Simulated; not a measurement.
Records of electronic-structure calculations.

```
Simulated STM of Pt(100)-(2x1)-Tl surface alloy
1.0
     5.54372    0.00000    0.00000
     0.00000    2.77186    0.00000
     0.00000    0.00000   23.32400
Pt Tl
7 1
Direct
  0.25000 0.50000 0.36443
  0.75000 0.50000 0.36443
  0.00000 0.00000 0.44847
  0.50000 0.00000 0.44847
  0.25706 0.50000 0.53351
  0.74294 0.50000 0.53351
  0.00000 0.00000 0.61468
  0.50000 0.00000 0.64463
# method: plane-wave DFT, PBE-D3(BJ), built-in PAW; Tersoff-Hamann images (and 1 further level or step)
# program: unnamed code
# settings of one run: cutoff 420 eV, 12×22×1 k-mesh, Fermi-Dirac occupations, smearing width 0.05 eV, surface Pt(100)-(2x1)-Tl surface alloy, biases (-0.05, -0.4, -1.2, 0.05, 0.4, 1.2) V, heights (2.5, 4) Å, PAW set soft 2
# cost: 4 runs, 7 min in all on 4 threads of Arm Neoverse V1, shared host (the runs of this entry)
# notes: The program’s warnings: published levels not confirmed and xc potential rough in thin density. Windows of 0.1 eV or less hold few states of the mesh, so their images are sensitive to sampling. The in-plane cell was held at the value typed in, not relaxed. Spin-orbit coupling is left out, which matters for the bands of elements this heavy.
# work function: 4.35 eV
# filled states, sample bias -0.05 V, setpoint the mean density at 2.5 Å: corrugation 0.35 Å, highest over Tl
# filled states, sample bias -0.05 V, setpoint the mean density at 4 Å: corrugation 0.13 Å, highest over Tl
# filled states, sample bias -0.4 V, setpoint the mean density at 2.5 Å: corrugation 0.54 Å, highest over Tl
# filled states, sample bias -0.4 V, setpoint the mean density at 4 Å: corrugation 0.30 Å, highest over Tl
# filled states, sample bias -1.2 V, setpoint the mean density at 2.5 Å: corrugation 0.42 Å, highest over Tl
# filled states, sample bias -1.2 V, setpoint the mean density at 4 Å: corrugation 0.22 Å, highest over Tl
# empty states, sample bias +0.05 V, setpoint the mean density at 2.5 Å: corrugation 0.46 Å, highest over Tl
# empty states, sample bias +0.05 V, setpoint the mean density at 4 Å: corrugation 0.22 Å, highest over Tl
# empty states, sample bias +0.4 V, setpoint the mean density at 2.5 Å: corrugation 0.79 Å, highest over Tl
# empty states, sample bias +0.4 V, setpoint the mean density at 4 Å: corrugation 0.48 Å, highest over Tl
# empty states, sample bias +1.2 V, setpoint the mean density at 2.5 Å: corrugation 0.72 Å, highest over Tl
# empty states, sample bias +1.2 V, setpoint the mean density at 4 Å: corrugation 0.44 Å, highest over Tl
```

[Logs are printed without paths, hosts, clocks, repeated set-up lines and the standing remarks that a program may print on its own settings, such as how far it seeks lower states.]

[Hosts, paths, dates, database ids (printed as entryN), source tags and the programs' standing remarks are cut or masked in the printed files.]
